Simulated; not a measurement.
Entries from a set of simulations; values are calculated unless marked as measured.

```
RbCd4N3: relaxing a made-up structure
1.0
     1.89361    1.09328   11.29225
    -1.89361    1.09328   11.29225
     0.00000   -2.18655   11.29225
Cd Rb N
4 1 3
Direct
  0.69714 0.69714 0.69714
  0.30286 0.30286 0.30286
  0.90935 0.90935 0.90935
  0.09065 0.09065 0.09065
  0.50000 0.50000 0.50000
  0.00000 0.00000 0.00000
  0.76535 0.76535 0.76535
  0.23465 0.23465 0.23465
# method: DFT, PBEsol, plane-wave PAW, files of the set soft_1, scalar-relativistic, no spin, cell and ions relaxed at zero pressure; PAW set soft_1
# program: unnamed code
# settings: cutoff 420 eV, 7×7×7 k-mesh, Fermi-Dirac occupations, smearing width 0.05 eV, PAW set soft 1
# cost: 1 run, 50 s in all on 4 threads of Arm Neoverse V2, shared host (the runs of this entry)
# space group, relaxed: R-3m
# conventional cell: a = 3.787, b = 3.787, c = 33.877 Å; α = 90.0°, β = 90.0°, γ = 120.0°
# volume per atom: 17.53 Å³ (guess 22.41)
```

[Logs are printed without paths, hosts, clocks, repeated set-up lines and the standing remarks that a program may print on its own settings, such as how far it seeks lower states.]

[Hosts, paths, dates, database ids (printed as entryN), source tags and the programs' standing remarks are cut or masked in the printed files.]
